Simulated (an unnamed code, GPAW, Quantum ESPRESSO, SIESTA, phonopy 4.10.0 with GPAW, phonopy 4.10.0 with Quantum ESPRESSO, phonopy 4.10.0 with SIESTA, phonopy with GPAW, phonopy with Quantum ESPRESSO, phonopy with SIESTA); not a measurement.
**LiCaCl3 (Pm-3m): frozen phonons in the unit cell**

Aim: the zone-centre modes of LiCaCl3 (Pm-3m) from the forces on displaced atoms, in more than one program.

Method: DFT LDA, plane waves, GBRV ultrasoft pseudopotentials (first level), in Quantum ESPRESSO 7.5.

This is a report of a sequence of runs, with most program output left out.

The structure was built from a prototype and need not be the compound's stable phase.

## (1) Starting point

It takes space group Pm-3m (No. 221, cubic). The conventional cell has a = 5.508 Å, b = 5.508 Å, c = 5.508 Å, α = 90.00°, β = 90.00°, γ = 90.00°. Li has 12 Cl at 3.89 Å nearest. Nearest to Ca lie 6 Cl at 2.75 Å. Nearest to Cl lie 2 Ca at 2.75 Å. Farther neighbours and most contacts between anions are not listed.

## (2) A first look

A cheap run with smearing and empty bands tells whether the crystal has a gap, which sets the smearing width and the k meshes later on.

This step: DFT LDA, scalar-relativistic, plane waves, PAW; PAW set soft_1 (unnamed code).

Input file input.yaml:

```yaml
crystal:
  lattice:
    - [5.5076, 0.0, 0.0]
    - [0.0, 5.5076, 0.0]
    - [0.0, 0.0, 5.5076]
  atoms:
    - { symbol: Li, position: [0.0, 0.0, 0.0] }
    - { symbol: Ca, position: [0.5, 0.5, 0.5] }
    - { symbol: Cl, position: [0.5, 0.5, 0.0] }
    - { symbol: Cl, position: [0.5, 0.0, 0.5] }
    - { symbol: Cl, position: [0.0, 0.5, 0.5] }
kpoints:
  mp_grid: { grid: [4, 4, 4] }
hamiltonian:
  xc: lda
  pseudopotentials: { kind: paw, paw: { folder: soft_1 }, xc_functional: pbe }
scf:
  occupations: { method: gaussian, width: 0.1 }
output:
  forces: true
  stress: true
  eigenvalues: true
```

Launch:

```sh
dft run input.yaml --threads 4 --pin off --max-ram 9216MiB --backend cpu --events-out ev --progress --plain --runs-dir out
```

Wall time 1.5 s (4 threads of Arm Neoverse N1, shared host); peak memory 0.38 GiB; 5.1 s of CPU time.

Worked out from the results:

```yaml
pressure: -3.734 GPa
gap_on_the_k_mesh: 3.480 eV
volume_per_atom: 33.41 Å³
```

A gap of 3.5 eV opens on this mesh, so the crystal is taken as an insulator; the start stands at -3.7 GPa.

## (3) The level's own cell, Quantum ESPRESSO LDA

A level has its own equilibrium cell, which is sought here; levels that aren't relaxed below take the first one's cell. Plane waves with GBRV ultrasoft potentials: the basis doesn't move with the atoms and converges with the cutoff.

This step: DFT LDA, plane waves, GBRV ultrasoft pseudopotentials (Quantum ESPRESSO 7.5).

Input file relax.py:

```python
import os
import numpy as np
from ase.io import read, write
from ase.calculators.espresso import Espresso, EspressoProfile
from ase.constraints import FixSymmetry
from ase.optimize import BFGS
from ase.filters import FrechetCellFilter

def calculator(label):
    return Espresso(profile=EspressoProfile(command='mpirun -n 4 pw.x -nk 4', pseudo_dir=os.path.abspath('pseudo')), directory=label,
                    pseudopotentials={'Li': 'Li.upf', 'Ca': 'Ca.upf', 'Cl': 'Cl.upf'}, kpts=(4, 4, 4),
                    input_data=dict(ecutwfc=61.0, ecutrho=366.0, occupations='smearing', smearing='gaussian', degauss=0.002, conv_thr=1e-10,
                                    mixing_beta=0.7, electron_maxstep=200, tprnfor=True, tstress=True, disk_io='none'))

atoms = read('POSCAR')
atoms.set_constraint(FixSymmetry(atoms, symprec=1e-3))
atoms.calc = calculator('relax')
opt = BFGS(FrechetCellFilter(atoms), trajectory='relax.traj')
if not opt.run(fmax=0.002, steps=80):
    raise RuntimeError('relaxation not converged')
print('cell', atoms.cell.cellpar().round(4), 'volume per atom', round(atoms.get_volume() / len(atoms), 4))
```

Input file POSCAR:

```
Li Ca Cl
 1.0000000000000000
     5.5076000000000001    0.0000000000000000    0.0000000000000000
     0.0000000000000000    5.5076000000000001    0.0000000000000000
     0.0000000000000000    0.0000000000000000    5.5076000000000001
 Li  Ca  Cl 
   1   1   3
Direct
  0.0000000000000000  0.0000000000000000  0.0000000000000000
  0.5000000000000000  0.5000000000000000  0.5000000000000000
  0.5000000000000000  0.5000000000000000  0.0000000000000000
  0.5000000000000000  0.0000000000000000  0.5000000000000000
  0.0000000000000000  0.5000000000000000  0.5000000000000000
```

Launch:

```sh
python relax.py
```

Relaxation path:

```tsv
step	energy less that of the first step (eV)	volume (Å³)
1	0.0000	167.07
2	-0.0257	165.95
3	-0.3434	147.18
4	-0.3793	137.31
5	-0.3821	139.40
6	-0.3821	139.26
```

```tsv
conventional cell, symmetrised	before	after	change
a (Å)	5.508	5.183	-5.9 %
b (Å)	5.508	5.183	-5.9 %
c (Å)	5.508	5.183	-5.9 %
volume (Å³/atom)	33.41	27.85	-16.6 %
```

The relaxed structure:

```
CELL_PARAMETERS angstrom
5.18333 0.00000 0.00000
0.00000 5.18333 0.00000
0.00000 0.00000 5.18333
ATOMIC_POSITIONS crystal
Li 0.00000 0.00000 0.00000
Ca 0.50000 0.50000 0.50000
Cl 0.50000 0.50000 0.00000
Cl 0.50000 0.00000 0.50000
Cl 0.00000 0.50000 0.50000
```

Numbers from this step:

* volume per atom: 27.85 Å³

The cutoff is raised for this step, since the stress converges more slowly than the forces and a low one would shrink the cell.

## (4) Forces on displaced atoms, Quantum ESPRESSO LDA (own cell)

At the zone centre all cells move alike, so single atoms of the unit cell are moved, by 0.01 Å along the few directions that symmetry leaves unlike.

Input file forces.py:

```python
import os
import numpy as np
from ase.io import read, write
from ase.calculators.espresso import Espresso, EspressoProfile
from glob import glob

def calculator(label):
    return Espresso(profile=EspressoProfile(command='mpirun -n 4 pw.x -nk 4', pseudo_dir=os.path.abspath('pseudo')), directory=label,
                    pseudopotentials={'Li': 'Li.upf', 'Ca': 'Ca.upf', 'Cl': 'Cl.upf'}, kpts=(4, 4, 4),
                    input_data=dict(ecutwfc=45.0, ecutrho=270.0, occupations='smearing', smearing='gaussian', degauss=0.002, conv_thr=1e-10,
                                    mixing_beta=0.7, electron_maxstep=200, tprnfor=True, tstress=False, disk_io='none'))

forces = []
for name in sorted(glob('POSCAR-*')):
    atoms = read(name, format='vasp')
    atoms.calc = calculator(name.replace('POSCAR', 'disp'))
    forces.append(atoms.get_forces())
    print(name, 'energy', round(atoms.get_potential_energy(), 6), 'eV  largest force', round(float(abs(forces[-1]).max()), 5), 'eV/A', flush=True)
np.save('forces.npy', np.array(forces))
```

Input file POSCAR:

```
Li Ca Cl
 1.0000000000000000
     5.1833293999999981    0.0000000000000000    0.0000000000000000
     0.0000000000000000    5.1833293999999981    0.0000000000000000
     0.0000000000000000    0.0000000000000000    5.1833293999999981
 Li  Ca  Cl 
   1   1   3
Direct
  0.0000000000000000  0.0000000000000000  0.0000000000000000
  0.5000000000000000  0.5000000000000000  0.5000000000000000
  0.5000000000000000  0.5000000000000000  0.0000000000000000
  0.5000000000000000  0.0000000000000000  0.5000000000000000
  0.0000000000000000  0.5000000000000000  0.5000000000000000
```

Input file displace.py:

```python
import phonopy
from phonopy.interface.calculator import read_crystal_structure, write_supercells_with_displacements

cell, info = read_crystal_structure('POSCAR', interface_mode='vasp')
ph = phonopy.Phonopy(cell, supercell_matrix=[1, 1, 1], primitive_matrix='P')
ph.generate_displacements(distance=0.01)
write_supercells_with_displacements('vasp', ph.supercell, ph.supercells_with_displacements)
ph.save('phonopy_disp.yaml')
print(len(ph.supercells_with_displacements), 'displaced supercells of', len(ph.supercell), 'atoms')
```

Launch:

```sh
python displace.py
python forces.py
```

The largest force components lie between 0.0075 and 0.069 eV/Å. The forces are taken at 45 Ry, well under the cutoff of the relaxation, so they carry a larger basis error.

## (5) Force constants by phonopy, Quantum ESPRESSO LDA (own cell)

Forces over shifts give the constants, symmetry fills in the rest, and the drift of the forces is removed so that the acoustic modes vanish at Γ.

Input file phonons.py:

```python
import numpy as np
import phonopy

ph = phonopy.load('phonopy_disp.yaml', produce_fc=False, is_nac=False)
f = np.load('forces.npy')
ph.forces = f - f.mean(axis=1, keepdims=True)
ph.produce_force_constants()
ph.symmetrize_force_constants()
ph.run_qpoints([[0, 0, 0]])
print('THz', np.round(ph.qpoints.frequencies[0], 3))
ph.set_irreps([0, 0, 0], degeneracy_tolerance=0.05)
ph.show_irreps()
```

Launch:

```sh
python phonons.py
```

Worked out from the results:

```yaml
highest_optical_zone_centre_mode_no_lo_to_term: 327.6 cm⁻¹
lowest_optical_zone_centre_mode: -184.5 cm⁻¹
```

No LO-TO term; unit eigenvectors of the mass-weighted matrix. The modes at Γ (shares of kinetic energy by element, %) (negative means imaginary):

```tsv
mode	frequency (cm⁻¹)	symmetry	Li %	Ca %	Cl %
1	-184.5	T1u	89	0	11
2	-184.5	T1u	89	0	11
3	-184.5	T1u	89	0	11
4	-48.7	T2u	0	0	100
5	-48.7	T2u	0	0	100
6	-48.7	T2u	0	0	100
7	0.0	T1u	5	26	69
8	0.0	T1u	5	26	69
9	0.0	T1u	5	26	69
10	101.2	T1u	7	35	59
11	101.2	T1u	7	35	59
12	101.2	T1u	7	35	59
13	327.6	T1u	0	39	61
14	327.6	T1u	0	39	61
15	327.6	T1u	0	39	61
```

Displacements in mode 3 (-184.5 cm⁻¹), the largest set to 1:
```
Li1  1.00  0.01 -0.02
Ca2  0.02  0.00  0.00
Cl3 -0.11  0.00  0.00
Cl4 -0.11  0.00  0.00
Cl5  0.01  0.00  0.00
```

Displacements in mode 11 (101.2 cm⁻¹), the largest set to 1:
```
Li1 -1.00 -0.03 -0.07
Ca2  0.93  0.03  0.06
Cl3 -0.78 -0.03  0.05
Cl4 -0.78  0.02 -0.05
Cl5  0.69 -0.03 -0.05
```

The lowest optical mode at Γ is imaginary, 184i cm⁻¹.

## (6) Relaxing the cell, GPAW LDA

A level has its own equilibrium cell, which is sought here; levels that aren't relaxed below take the first one's cell. Plane waves don't move with the atoms and converge with the cutoff; the PAW setups add fixed atomic parts.

This step: DFT LDA, scalar-relativistic, plane waves, GPAW PAW setups (GPAW 26.7.0).

Input file relax.py:

```python
import os
import numpy as np
from ase.io import read, write
from gpaw import GPAW, PW, FermiDirac
from ase.constraints import FixSymmetry
from ase.optimize import BFGS
from ase.filters import FrechetCellFilter

def calculator(label):
    return GPAW(mode=PW(850), xc='LDA', kpts={'size': (4, 4, 4), 'gamma': True}, occupations=FermiDirac(0.01),
                convergence={'forces': 1e-4, 'density': 1e-7}, maxiter=200, txt=label + '.txt')

atoms = read('POSCAR')
atoms.set_constraint(FixSymmetry(atoms, symprec=1e-3))
atoms.calc = calculator('relax')
opt = BFGS(FrechetCellFilter(atoms), trajectory='relax.traj')
if not opt.run(fmax=0.002, steps=80):
    raise RuntimeError('relaxation not converged')
print('cell', atoms.cell.cellpar().round(4), 'volume per atom', round(atoms.get_volume() / len(atoms), 4))
```

POSCAR is that of step 4.

Launch:

```sh
mpirun -n 4 gpaw python relax.py
```

The steps of the relaxation:

```tsv
step	energy less that of the first step (eV)	volume (Å³)
1	0.0000	139.26
2	0.0000	139.30
3	-0.0005	140.06
```

```tsv
conventional cell, symmetrised	before	after	change
a (Å)	5.183	5.193	+0.2 %
b (Å)	5.183	5.193	+0.2 %
c (Å)	5.183	5.193	+0.2 %
volume (Å³/atom)	27.85	28.01	+0.6 %
```

Final coordinates:

```cif
data_structure
_symmetry_space_group_name_H-M 'P 1'
_symmetry_Int_Tables_number 1
_cell_length_a 5.1933
_cell_length_b 5.1933
_cell_length_c 5.1933
_cell_angle_alpha 90.000
_cell_angle_beta 90.000
_cell_angle_gamma 90.000
_cell_volume 140.06
loop_
_atom_site_label
_atom_site_type_symbol
_atom_site_fract_x
_atom_site_fract_y
_atom_site_fract_z
_atom_site_occupancy
Li1 Li 0.00000 0.00000 0.00000 1
Ca2 Ca 0.50000 0.50000 0.50000 1
Cl3 Cl 0.50000 0.50000 0.00000 1
Cl4 Cl 0.50000 0.00000 0.50000 1
Cl5 Cl 0.00000 0.50000 0.50000 1
```

Numbers from this step:

| Property | Result |
| --- | --- |
| volume per atom | 28.01 Å³ |

Its volume is 0.6 % above that of the first level. The cutoff is raised for this step, since the stress converges more slowly than the forces and a low one would shrink the cell.

## (7) Displaced cells, GPAW LDA (own cell)

Input file forces.py:

```python
import os
import numpy as np
from ase.io import read, write
from gpaw import GPAW, PW, FermiDirac
from glob import glob
from ase.parallel import parprint, world

def calculator(label):
    return GPAW(mode=PW(650), xc='LDA', kpts={'size': (4, 4, 4), 'gamma': True}, occupations=FermiDirac(0.01),
                convergence={'forces': 1e-4, 'density': 1e-7}, maxiter=200, txt=label + '.txt')

forces = []
for name in sorted(glob('POSCAR-*')):
    atoms = read(name, format='vasp')
    atoms.calc = calculator(name.replace('POSCAR', 'disp'))
    forces.append(atoms.get_forces())
    parprint(name, 'energy', round(atoms.get_potential_energy(), 6), 'eV  largest force', round(float(abs(forces[-1]).max()), 5), 'eV/A', flush=True)
if world.rank == 0:
    np.save('forces.npy', np.array(forces))
```

Input file POSCAR:

```
Li Ca Cl
 1.0000000000000000
     5.1932950000000009    0.0000000000000000    0.0000000000000000
     0.0000000000000000    5.1932950000000009    0.0000000000000000
     0.0000000000000000    0.0000000000000000    5.1932950000000009
 Li  Ca  Cl 
   1   1   3
Direct
  0.0000000000000000  0.0000000000000000  0.0000000000000000
  0.5000000000000000  0.5000000000000000  0.5000000000000000
  0.5000000000000000  0.5000000000000000  0.0000000000000000
  0.5000000000000000  0.0000000000000000  0.5000000000000000
  0.0000000000000000  0.5000000000000000  0.5000000000000000
```

displace.py is that of step 4.

Launch:

```sh
python displace.py
mpirun -n 4 gpaw python forces.py
```

Numbers from this step:

```yaml
net_force_left_over_by_displaced_cell: 0, 0, 0 eV/Å
```

The largest force components lie between 0.0075 and 0.069 eV/Å. The forces are taken at 650 eV, well under the cutoff of the relaxation, so they carry a larger basis error.

## (8) From forces to phonons, GPAW LDA (own cell)

phonons.py is that of step 5.

Launch:

```sh
python phonons.py
```

Numbers from this step:

```
highest optical zone-centre mode (no LO-TO term) : 328.1 cm⁻¹
lowest optical zone-centre mode                  : -184.0 cm⁻¹
```

No LO-TO term; unit eigenvectors of the mass-weighted matrix. The modes at Γ (shares of kinetic energy by element, %) (negative means imaginary):

```tsv
mode	frequency (cm⁻¹)	symmetry	Li %	Ca %	Cl %
1	-184.0	T1u	89	0	11
2	-184.0	T1u	89	0	11
3	-184.0	T1u	89	0	11
4	-48.7	T2u	0	0	100
5	-48.7	T2u	0	0	100
6	-48.7	T2u	0	0	100
7	0.0	T1u	5	26	69
8	0.0	T1u	5	26	69
9	0.0	T1u	5	26	69
10	101.2	T1u	7	34	59
11	101.2	T1u	7	34	59
12	101.2	T1u	7	34	59
13	328.1	T1u	0	39	61
14	328.1	T1u	0	39	61
15	328.1	T1u	0	39	61
```

The highest optical mode goes from 327.6 cm⁻¹ in the first level to 328.1 cm⁻¹, in a cell 0.6 % larger.

## (9) The two compared: Quantum ESPRESSO LDA GBRV ultrasoft 45 (own cell) and GPAW LDA 650 (own cell)

Modes are matched by rank at each shared wavevector, so modes of unlike symmetry can be paired where their order differs.

Worked out from the results:

| Quantity | Value |
| --- | --- |
| root-mean-square difference | 0.35 cm⁻¹ |
| largest difference | 0.54 cm⁻¹ |

Mode numbers are those of the first run; the acoustic modes at Γ are left out. Frequencies side by side, by row:

```tsv
q (reciprocal lattice)	mode	Quantum ESPRESSO LDA GBRV ultrasoft 45 (own cell) (cm⁻¹)	GPAW LDA 650 (own cell) (cm⁻¹)
0 0 0	1	-184.5	-184
0 0 0	2	-184.5	-184
0 0 0	3	-184.5	-184
0 0 0	4	-48.66	-48.74
0 0 0	5	-48.66	-48.74
0 0 0	6	-48.66	-48.74
0 0 0	10	101.2	101.2
0 0 0	11	101.2	101.2
0 0 0	12	101.2	101.2
0 0 0	13	327.6	328.1
0 0 0	14	327.6	328.1
0 0 0	15	327.6	328.1
```

The largest difference on the solved modes is 0.54 cm⁻¹, 0.16 % of the first level's highest frequency.

## (10) Displaced cells, SIESTA LDA SZP

Strictly confined atomic orbitals (SZP) keep the basis small; forces then carry an error of the basis and a ripple from the real-space grid.

This step: DFT LDA, numerical atomic orbitals (SZP), PseudoDojo norm-conserving pseudopotentials converted to PSML (SIESTA 5.4.2).

Input file forces.py:

```python
import os
import numpy as np
from ase.io import read, write
from ase.units import Rydberg
from ase.calculators.siesta import Siesta
from ase.calculators.siesta.parameters import Species
from glob import glob

def calculator(label):
    return Siesta(label='siesta', directory=label, command='mpirun -n 4 siesta < PREFIX.fdf > PREFIX.out', xc='PW92', basis_set='SZP',
                  energy_shift=0.002 * Rydberg, mesh_cutoff=800 * Rydberg, spin='non-polarized', pseudo_path=os.path.abspath('pseudo'), symlink_pseudos=True,
                  species=[Species(symbol=e, basis_set='SZP', pseudopotential=e + '.psml') for e in ['Li', 'Ca', 'Cl']],
                  fdf_arguments={'kgrid.MonkhorstPack': ['4 0 0 0.0', '0 4 0 0.0', '0 0 4 0.0'], 'SCF.DM.Tolerance': 1e-6, 'MaxSCFIterations': 200, 'SCF.MustConverge': True,
                                 'ElectronicTemperature': '0.01 eV', 'SCF.Mixer.Weight': 0.2, 'SCF.Mixer.History': 8, 'Diag.ParallelOverK': True, 'PAO.Polarization.NonPerturbative': True,
                                 'Grid.CellSampling': ['0.5 0.5 0.0', '0.5 0.0 0.5', '0.0 0.5 0.5']})

forces = []
for name in sorted(glob('POSCAR-*')):
    atoms = read(name, format='vasp')
    atoms.calc = calculator(name.replace('POSCAR', 'disp'))
    forces.append(atoms.get_forces())
    print(name, 'energy', round(atoms.get_potential_energy(), 6), 'eV  largest force', round(float(abs(forces[-1]).max()), 5), 'eV/A', flush=True)
np.save('forces.npy', np.array(forces))
```

Input file POSCAR:

```
Li Ca Cl
 1.0000000000000000
     5.1833293999999981    0.0000000000000000    0.0000000000000000
     0.0000000000000000    5.1833293999999981    0.0000000000000000
     0.0000000000000000    0.0000000000000000    5.1833293999999981
 Li  Ca  Cl 
   1   1   3
Direct
  0.0000000000000000  0.0000000000000000  0.0000000000000000
  0.5000000000000000  0.5000000000000000  0.5000000000000000
  0.5000000000000000  0.5000000000000000  0.0000000000000000
  0.5000000000000000  0.0000000000000000  0.5000000000000000
  0.0000000000000000  0.5000000000000000  0.5000000000000000
```

displace.py is that of step 7.

Launch:

```sh
python displace.py
python forces.py
```

Worked out from the results:

```
net force left over, by displaced cell : 0, 4.00e-5, 5.00e-5 eV/Å
```

The largest force components lie between 0.0081 and 0.13 eV/Å.

## (11) Force constants by phonopy, SIESTA LDA SZP

phonons.py is that of step 8.

Launch:

```sh
python phonons.py
```

Worked out from the results:

```yaml
highest_optical_zone_centre_mode_no_lo_to_term: 436.5 cm⁻¹
lowest_optical_zone_centre_mode: -197.6 cm⁻¹
```

No LO-TO term; unit eigenvectors of the mass-weighted matrix. Modes at Γ, with each element's share of the kinetic energy (negative means imaginary):

```tsv
mode	frequency (cm⁻¹)	symmetry	Li %	Ca %	Cl %
1	-197.6	T1u	82	1	17
2	-197.6	T1u	82	1	17
3	-197.6	T1u	82	1	17
4	-90.7	T2u	0	0	100
5	-90.7	T2u	0	0	100
6	-90.7	T2u	0	0	100
7	0.0	T1u	5	26	69
8	0.0	T1u	5	26	69
9	0.0	T1u	5	26	69
10	45.7	T1u	14	32	54
11	45.7	T1u	14	32	54
12	45.7	T1u	14	32	54
13	436.5	T1u	0	41	59
14	436.5	T1u	0	41	59
15	436.5	T1u	0	41	59
```

Displacements in mode 3 (-197.6 cm⁻¹), the largest set to 1:
```
Li1  0.00  0.15  1.00
Ca2  0.00  0.01  0.05
Cl3  0.00 -0.02  0.03
Cl4  0.00  0.00 -0.14
Cl5  0.00 -0.02 -0.14
```

Displacements in mode 14 (436.5 cm⁻¹), the largest set to 1:
```
Li1 -0.01  0.00  0.00
Ca2 -0.78  0.00  0.00
Cl3 -0.06  0.00  0.00
Cl4 -0.06  0.00  0.00
Cl5  1.00  0.00  0.00
```

The highest optical mode goes from 328 cm⁻¹ in the first level to 436 cm⁻¹ in the same cell.

## (12) Side by side: Quantum ESPRESSO LDA GBRV ultrasoft 45 (own cell) and SIESTA LDA SZP

The SIESTA run has an energy shift of 0.002 Ry.

Numbers from this step:

```yaml
root_mean_square_difference: 64.96 cm⁻¹
largest_difference: 108.9 cm⁻¹
```

Optical modes, paired by symmetry label. Frequencies side by side, by row:

```tsv
q (reciprocal lattice)	mode	Quantum ESPRESSO LDA GBRV ultrasoft 45 (own cell) (cm⁻¹)	SIESTA LDA SZP (cm⁻¹)
0 0 0	1	-184.5	-197.6
0 0 0	2	-184.5	-197.6
0 0 0	3	-184.5	-197.6
0 0 0	4	-48.66	-90.74
0 0 0	5	-48.66	-90.74
0 0 0	6	-48.66	-90.74
0 0 0	10	101.2	45.74
0 0 0	11	101.2	45.74
0 0 0	12	101.2	45.74
0 0 0	13	327.6	436.5
0 0 0	14	327.6	436.5
0 0 0	15	327.6	436.5
```

The largest difference on the solved modes is 108.9 cm⁻¹, 33 % of the first level's highest frequency, on a mode that goes from 328 to 436 cm⁻¹.

(Part 1 of 2 ends here.)

[Host names and launcher messages were left out of these logs when they were recorded.]

[Logs are printed without paths, hosts, clocks, repeated set-up lines and the standing remarks that a program may print on its own settings, such as how far it seeks lower states.]

[Hosts, paths, dates, database ids (printed as entryN), source tags and the programs' standing remarks are cut or masked in the printed files.]
